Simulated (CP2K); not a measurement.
Two runs for the C K edge of formic acid monohydrate. Run A: CP2K XAS_TDP, all-electron GAPW, PBEh(45%), aug-cc-pVDZ, TDA, no relativity. Run B differs in one setting.

First lines with a strength over 0.0015. A:

```csv
atom,energy (eV),states,"strength, one atom"
C2 (bonded to 2 O and H),283.26,1,0.0768
,288.00,1,0.0179
,289.34,1,0.0046
,289.59,1,0.0045
,290.76,1,0.0053
```

B:

```csv
atom,energy (eV),states,"strength, one atom"
C2 (bonded to 2 O and H),290.53,1,0.0749
,295.26,1,0.0175
,296.61,1,0.0045
,296.86,1,0.0044
,298.03,1,0.0051
```

**Question.** Which was it: the functional, the basis, scalar relativity switched on, GW2X switched on?

GW2X switched on. GW2X shifts an atom's lines together and keeps their spacings. Against PBEh(45%) in aug-cc-pVDZ, the leading line moves by +7.27 eV, to 290.53 eV.

Run times and hardware (CP2K, core-level spectrum, PBEh(45%), all-electron, CH4O3, 8 atoms, basis aug-cc-pVDZ): 2 runs, 14 to 16 s each, on 2 threads of Arm Neoverse V1, shared host.

[Banner, clock and machine lines of the logs are left out without a mark of their own.]

[Logs are printed without paths, hosts, clocks, repeated set-up lines and the standing remarks that a program may print on its own settings, such as how far it seeks lower states.]

[Hosts, paths, dates, database ids (printed as entryN), source tags and the programs' standing remarks are cut or masked in the printed files.]
